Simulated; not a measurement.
# In2Se2 monolayer in a perpendicular field

Wanted: the out-of-plane response of the In2Se2 monolayer. A positive field points along +c.

Method: plane-wave DFT, PBEsol-D3(BJ), built-in PAW, in the first sound run; inputs show where later runs differ.

Report form: the programs' logs are mostly left out.

**1. The structure**

The cell holds 4 atoms: 2 Se and 2 In. Cell: a = 4.134 Å, b = 4.134 Å, c = 23.143 Å, α = 90.0°, β = 90.0°, γ = 120.0°. Vacuum lies along c.

**2. Relaxation**

The starting cell is a guess, so the in-plane lattice and the atoms are relaxed first, with the slab cut off from its images along the normal. The program lengthens the vector along the normal by itself, so c and the volume that it reports differ from the typed ones.

input.yaml reads:

```yaml
crystal:
  lattice:
    - [4.134, 0.0, 0.0]
    - [-2.067, 3.5801490192, 0.0]
    - [0.0, 0.0, 23.1429094641]
  atoms:
    - { symbol: Se, position: [0.3333333333, 0.6666666667, 0.3888880097] }
    - { symbol: In, position: [0.0, 0.0, 0.438642114] }
    - { symbol: In, position: [0.0, 0.0, 0.561357886] }
    - { symbol: Se, position: [0.3333333333, 0.6666666667, 0.6111119903] }
  periodic: [true, true, false]
kpoints:
  mp_grid: { grid: [12, 12, 1] }
hamiltonian:
  xc: pbesol
  dispersion: d3bj
scf:
  occupations: { method: fermi_dirac, width: 0.05 }
  convergence: { dr2_threshold: 1.0e-09 }
relax:
  f_tol: 0.004
  max_steps: 90
  cell: {}
output:
  write_potential: true
  write_density: true
  volumetric_format: npy
```

The run is started by

```sh
dft run input.yaml --threads 4 --pin off --max-ram 6144MiB --backend cpu --events-out ev --progress --plain --runs-dir out
```

Wall time 55 s (4 threads of Arm Neoverse V2, shared host); peak memory 0.92 GiB.

Relaxation path:

```
step  energy less that of the first step (eV)  largest force component (eV/Å)  volume (Å³)
   1                                   0.0000                          0.5838       504.48
   2                                   0.1219                          2.5383       472.06
   3                                  -0.1061                          0.1045       484.50
   4                                  -0.1438                          0.2223       460.16
   5                                  -0.1463                          0.0469       461.41
   6                                  -0.1465                          0.0041       460.61
   7                                  -0.1465                          0.0029       460.63
  8*                                  -0.1448                          0.0025       460.63
```

Relaxation steps marked * repeat the geometry before them on a plane-wave basis chosen anew for their cell, so energy and pressure can jump there. Relaxation step 2 was tried and not accepted.

Forces are held to the 12 operations that the run works with; a distortion that breaks them can't arise in this run.

```
cell as run  before  after  change
      a (Å)   4.134  3.950  -4.4 %
      b (Å)   4.134  3.950  -4.4 %
```

The atoms that moved most (Å, along periodic axes as changes of fractional coordinates times the final cell, across vacuum about the mean position):

```
atom     dx     dy      dz  length
 Se4  0.000  0.000   0.106   0.106
 Se1  0.000  0.000  -0.106   0.106
 In3  0.000  0.000  -0.043   0.043
 In2  0.000  0.000   0.043   0.043
```

The relaxed structure:

```cif
data_structure
_symmetry_space_group_name_H-M 'P 1'
_symmetry_Int_Tables_number 1
_cell_length_a 3.9502
_cell_length_b 3.9502
_cell_length_c 34.0858
_cell_angle_alpha 90.000
_cell_angle_beta 90.000
_cell_angle_gamma 120.000
_cell_volume 460.63
loop_
_atom_site_label
_atom_site_type_symbol
_atom_site_fract_x
_atom_site_fract_y
_atom_site_fract_z
_atom_site_occupancy
Se1 Se 0.33333 0.66667 0.26093 1
In2 In 0.00000 0.00000 0.29909 1
In3 In 0.00000 0.00000 0.37987 1
Se4 Se 0.33333 0.66667 0.41803 1
```

Numbers from this step:

* gap on the k-mesh: 1.844 eV

The lattice constant a goes from 4.134 to 3.950 Å.

**3. Single point, field 0**

A sawtooth potential applies the field, turning back in the middle of the vacuum. With the dipole correction the typed value is the field outside the slab. The induced dipole is small, so the SCF threshold is tight.

The cell differs from the one that the last finished run ended in (c 34.086 → 23.355 Å).

input.yaml reads:

```yaml
crystal:
  lattice:
    - [3.9502403591, 0.0, 0.0]
    - [-1.9751201795, 3.421008502, 0.0]
    - [0.0, 0.0, 23.3548576354]
  atoms:
    - { symbol: Se, position: [0.3333333333, 0.6666666667, 0.3853588037] }
    - { symbol: In, position: [0.0, 0.0, 0.4410555377] }
    - { symbol: In, position: [0.0, 0.0, 0.5589444623] }
    - { symbol: Se, position: [0.3333333333, 0.6666666667, 0.6146411963] }
kpoints:
  mp_grid: { grid: [12, 12, 1] }
  band_path:
    path: [[0, 0, 0], [0.5, 0, 0], [0.33333333, 0.33333333, 0], [0, 0, 0]]
    npoints: 16
hamiltonian:
  xc: pbesol
  dispersion: d3bj
scf:
  occupations: { method: fermi_dirac, width: 0.05 }
  convergence: { dr2_threshold: 1.0e-10 }
efield:
  axis: 3
  dipole_correction: true
  ramp_position: 0.97
  ramp_width: 0.06
  amplitude: 0
output:
  dos: { projected: true, e_range: [-6, 5] }
  bader: true
  write_potential: true
  write_density: true
  volumetric_format: npy
  elf: true
```

The job ended after 17 s (4 threads; peak memory 0.77 GiB; 65 s of CPU time).

Numbers from this step:

```
dipole along the normal            : -3.22e-6 e·Å
gap along the path                 : 1.840 eV
smallest direct gap along the path : 1.926 eV
ionisation energy, upper face      : 6.056 eV
electron affinity, upper face      : 4.216 eV
gap, the smaller of path and mesh  : 1.840 eV
```

Running mean over a fixed 2.8 Å (it still follows the layers) of the planar mean; the ramp of the sawtooth is left out. Table of electron's electrostatic potential energy less the Fermi level by z:

```
z (Å)  electron's electrostatic potential energy less the Fermi level (eV)
  3.0                                                                 5.06
  3.5                                                                 5.05
  4.0                                                                 5.05
  4.5                                                                 5.05
  5.0                                                                 5.05
  5.5                                                                 5.05
  6.0                                                                 5.02
  6.5                                                                 4.88
  7.0                                                                 4.28
  7.5                                                                 3.05
  8.0                                                                 1.48
  8.5                                                               -0.608
  9.0                                                                -2.85
  9.5                                                                -4.58
 10.0                                                                -4.68
 10.5                                                                -3.86
 11.0                                                                -2.97
 11.5                                                                -2.58
 12.0                                                                -2.63
 12.5                                                                -3.20
 13.0                                                                -4.13
 13.5                                                                -4.81
 14.0                                                                -4.20
 14.5                                                                -2.21
 15.0                                                               0.0400
 15.5                                                                 1.98
 16.0                                                                 3.44
 16.5                                                                 4.54
 17.0                                                                 4.94
 17.5                                                                 5.03
 18.0                                                                 5.05
 18.5                                                                 5.05
 19.0                                                                 5.05
 19.5                                                                 5.05
 20.0                                                                 5.05
```

The density of states has structure finer than the step of the table below, so its rows give means over 0.25 eV, whole bins alone (the curve runs from -6 to 2.82 eV). Peaks (eV: height): -5.670: 7.16, -3.630: 9.01, -2.750: 14.3, -2.360: 9.47, -1.950: 8.01, -1.010: 16.4, 2.270: 6.17.

Table of density of states by energy, zero at the Fermi level of the run, which the smearing sets inside the gap; means over each step:

```
energy (eV)  density of states (states/eV a cell)
      -5.75                                  2.66
      -5.50                                  1.44
      -5.25                                 0.875
      -5.00                                 0.710
      -4.75                                 0.617
      -4.50                                 0.637
      -4.25                                 0.972
      -4.00                                 0.681
      -3.75                                  3.28
      -3.50                                  2.98
      -3.25                                  1.51
      -3.00                                  3.26
      -2.75                                  5.80
      -2.50                                  4.55
      -2.25                                  4.86
      -2.00                                  3.72
      -1.75                                  3.43
      -1.50                                  2.62
      -1.25                                  1.80
      -1.00                                  3.17
      -0.75                                     0
      -0.50                                     0
      -0.25                                     0
       0.00                                     0
       0.25                                     0
       0.50                                     0
       0.75                               0.00174
       1.00                                0.0878
       1.25                                 0.291
       1.50                                  2.49
       1.75                                  3.99
       2.00                                  4.09
       2.25                                  3.28
       2.50                                 0.936
```

Projected DOS per atom over height of the atomic layer and energy from the Fermi level. Layers: Se In In Se from below.

Ten even steps from '0' (0.00 states/eV) to '9' (2.05 states/eV), each cell a mean:
```
0110
3443
3553
1221
0000
0000
0000
0000
0000
2112
3113
5225
8118
9229
5225
3113
3223
1001
0000
1001
1111
2112
```
Columns: height of the atomic layer (Å) from 9 to 14.4 (not evenly spaced); rows upwards: energy from the Fermi level (eV) from -5.96 to 2.77.

Electronic bands along the path, in eV, zero at the Fermi level of the run, which the smearing sets inside the gap:

```
  point  band 26  band 27  band 28  band 29  band 30  band 31  band 32  band 33
      Γ    -1.32    -1.24    -1.24    -1.09     0.84     2.01     4.28     4.28
halfway    -2.76    -1.94    -1.80    -1.07     1.98     2.01     3.93     4.05
      M    -2.57    -2.45    -2.25    -1.97     1.34     1.48     3.22     3.58
halfway    -3.19    -2.91    -2.35    -1.96     1.68     2.02     3.38     3.92
      K    -3.83    -2.77    -2.28    -2.09     1.50     2.32     3.07     4.02
halfway    -2.70    -2.54    -2.30    -1.10     2.32     2.40     3.50     4.41
      Γ    -1.32    -1.24    -1.24    -1.09     0.84     2.01     4.28     4.28
```

Valence density in the ca plane at fractional y = 0.667, with atoms of Se within 0.2 Å of it. It is the smooth field of the valence electrons, not physical close to the nuclei.

Ten steps, logarithmic in the rise over the least value, from '0' (0 e/Å³) to '9' (33 e/Å³), each cell a mean:
```
00000000000000000000000110000001100000000000
00000000000000000000000111000011100000000000
00000000000000000000000110000001110000000000
00000000000000000001111100000000111110000000
00000000000000000012332100000000123321000000
00000000000000000125873100000000136863100000
00000000000000000137984200000000148973100000
00000000000000000125763100000000136752100000
00000000000000000012322100000000122321000000
00000000000000000001111100000000111110000000
```
Columns run along c (16.0 Å, from fractional 0.07 to 0.76 of the cell), rows up along a (4.0 Å). Atoms in or near the plane, at fractional coordinates: Se at (0.39, 0.33), Se at (0.61, 0.33).

Electrostatic potential energy in the ca plane at fractional y = 0.667, with atoms of Se within 0.2 Å of it. With pseudopotentials it is smooth inside the atoms' cores, unlike the true potential.

Ten even steps from '0' (-19 eV) to '9' (5 eV), each cell a mean:
```
99999999999999999999887666788766678899999999
99999999999999999999887556788765568899999999
99999999999999999999887667788876678899999999
99999999999999999987667778888887776678999999
99999999999999999851003788999988740015899999
99999999999999999711320589999998601311799999
99999999999999999602540489999998503530699999
99999999999999999720210589999998601211799999
99999999999999999862014788899988751026899999
99999999999999999988777777888877777778999999
```
Columns run along c (16.0 Å, from fractional 0.07 to 0.76 of the cell; values clipped at the 3rd and 97th percentile), rows up along a (4.0 Å). Atoms in or near the plane, at fractional coordinates: Se at (0.39, 0.33), Se at (0.61, 0.33).

ELF in the ca plane at fractional y = 0.667, with atoms of Se within 0.2 Å of it. It is the smooth field of the valence electrons, not physical close to the nuclei.

Values, 6 rows by 16 columns, each cell a mean:
```
0.00 0.00 0.00 0.00 0.00 0.01 0.08 0.21 0.21 0.30 0.38 0.22 0.22 0.14 0.03 0.00
0.00 0.00 0.00 0.00 0.00 0.04 0.21 0.36 0.25 0.28 0.35 0.23 0.34 0.29 0.09 0.01
0.00 0.00 0.00 0.00 0.02 0.28 0.72 0.75 0.55 0.18 0.14 0.37 0.72 0.77 0.49 0.07
0.00 0.00 0.00 0.00 0.06 0.48 0.84 0.44 0.64 0.15 0.05 0.48 0.50 0.73 0.70 0.16
0.00 0.00 0.00 0.00 0.05 0.44 0.83 0.57 0.64 0.15 0.06 0.46 0.60 0.77 0.67 0.14
0.00 0.00 0.00 0.00 0.01 0.20 0.61 0.71 0.46 0.21 0.20 0.31 0.66 0.69 0.37 0.05
```
Columns run along c (16.0 Å, from fractional 0.07 to 0.76 of the cell), rows up along a (4.0 Å). Atoms in or near the plane, at fractional coordinates: Se at (0.39, 0.33), Se at (0.61, 0.33).

The gap is 1.84 eV, with the valence edge 6.06 eV and the conduction edge 4.22 eV under the upper vacuum level.

**4. Single point, field 0.1 V/Å**

Edit input.yaml of step 3 so:

```diff
@@ -26,6 +26,4 @@
   ramp_width: 0.06
-  amplitude: 0
+  amplitude: 0.1
 output:
-  dos: { projected: true, e_range: [-6, 5] }
-  bader: true
   write_potential: true
@@ -33,2 +31 @@
   volumetric_format: npy
-  elf: true
```

Elapsed: 11 s, on 4 threads; peak memory 0.69 GiB.

The dipole is 0.0541 e·Å, and the gap 1.840 eV.

**5. Atoms held, field -0.1 V/Å**

Edit input.yaml of step 4 so:

```diff
@@ -26,3 +26,3 @@
   ramp_width: 0.06
-  amplitude: 0.1
+  amplitude: -0.1
 output:
```

Elapsed: 11 s, on 4 threads; peak memory 0.69 GiB; 44 s of CPU time.

The dipole is -0.0541 e·Å, and the gap 1.840 eV.

**6. Single point, field 0.5 V/Å**

Edit input.yaml of step 5 so:

```diff
@@ -26,3 +26,3 @@
   ramp_width: 0.06
-  amplitude: -0.1
+  amplitude: 0.5
 output:
```

The job ended after 12 s (4 threads; peak memory 0.69 GiB; 48 s of CPU time).

The dipole is 0.271 e·Å, and the gap 1.832 eV.

**7. Atoms held, field -0.3 V/Å**

Edit input.yaml of step 6 so:

```diff
@@ -26,4 +26,6 @@
   ramp_width: 0.06
-  amplitude: 0.5
+  amplitude: -0.3
 output:
+  dos: { projected: true, e_range: [-6, 5] }
+  bader: true
   write_potential: true
@@ -31 +33,2 @@
   volumetric_format: npy
+  elf: true
```

Wall time 19 s (4 threads); peak memory 0.75 GiB.

The dipole is -0.162 e·Å, and the gap 1.837 eV.

**8. Response, atoms held**

This step: plane-wave DFT, PBEsol-D3(BJ), built-in PAW; response to a field along the normal, atoms held.

The dipoles give the slope, and the difference of two potentials shows where the field is screened.

Numbers from this step:

```
equivalent conductor thickness p/(ε₀AE) : 7.246 Å
distance between the outer atoms        : 5.355 Å
```

Table of dipole of the cell by applied field:

```
applied field (V/Å)  dipole of the cell (e·Å)
             -0.300                    -0.162
             -0.100                   -0.0541
              0.000                   -3.2e-6
              0.100                    0.0541
              0.500                     0.271
```

Local field over the applied field, running mean. From the potentials at -0.1 and 0.1 V/Å; running mean over 2.5 Å. Local field over applied field against z:

```
z (Å)  local field over applied field
  4.5                           0.999
  5.0                           0.996
  5.5                           0.988
  6.0                           0.966
  6.5                           0.912
  7.0                           0.804
  7.5                           0.645
  8.0                           0.467
  8.5                           0.292
  9.0                           0.152
  9.5                          0.0810
 10.0                          0.0676
 10.5                          0.0689
 11.0                          0.0830
 11.5                           0.104
 12.0                          0.0994
 12.5                          0.0771
 13.0                          0.0677
 13.5                          0.0689
 14.0                          0.0935
 14.5                           0.187
 15.0                           0.341
 15.5                           0.519
 16.0                           0.694
 16.5                           0.842
 17.0                           0.933
 17.5                           0.975
 18.0                           0.991
 18.5                           0.997
 19.0                           0.999
```

Electrons, planar mean, per unit field. Table of induced electron density by z:

```
z (Å)  induced electron density (e/Å³ per V/Å)
  4.5                                   5.4e-6
  5.0                                   1.7e-5
  5.5                                   5.3e-5
  6.0                                   1.5e-4
  6.5                                   4.4e-4
  7.0                                  0.00113
  7.5                                  0.00249
  8.0                                  0.00354
  8.5                                  0.00204
  9.0                                   7.5e-4
  9.5                                   4.2e-4
 10.0                                  -5.7e-4
 10.5                                  -9.7e-4
 11.0                                   4.6e-4
 11.5                                   4.2e-4
 12.0                                  -6.7e-4
 12.5                                  -4.5e-5
 13.0                                  0.00114
 13.5                                   2.2e-4
 14.0                                  -5.1e-4
 14.5                                 -0.00101
 15.0                                 -0.00266
 15.5                                 -0.00342
 16.0                                 -0.00205
 16.5                                  -8.7e-4
 17.0                                  -3.2e-4
 17.5                                  -1.1e-4
 18.0                                  -3.8e-5
 18.5                                  -1.2e-5
 19.0                                  -3.9e-6
```

The smaller of the gaps on the path and on the k-mesh, counted as 0 under 0.03 eV. Gap against applied field:

```
applied field (V/Å)  gap (eV)
             -0.300      1.84
             -0.100      1.84
              0.000      1.84
              0.100      1.84
              0.500      1.83
```

By hand: between -0.1 and 0.1 V/Å the dipole changes by 0.1082 e·Å, a slope of 0.5411 e·Å²/V. A perfect conductor of thickness t has p = ε₀AEt, so t = 180.95 × 0.5411 / 13.514 = 7.25 Å (e/ε₀ = 180.95 V·Å, A in Å²).

The induced dipole is that of a conductor 7.25 Å thick.

(Continued in part 2 of 2.)

[Logs are printed without paths, hosts, clocks, repeated set-up lines and the standing remarks that a program may print on its own settings, such as how far it seeks lower states.]

[Hosts, paths, dates, database ids (printed as entryN), source tags and the programs' standing remarks are cut or masked in the printed files.]

[Maps of the electrostatic potential energy from the program leave out the sawtooth potential of an applied field or a dipole correction, so their vacuum need not be flat; planar profiles and work functions include it.]

[The density of states shown here was stored with 400 of the rows of the run's finer table, so its peaks can read low, often by over a quarter, or be missed, and its means over a window can be off by a tenth or more.]
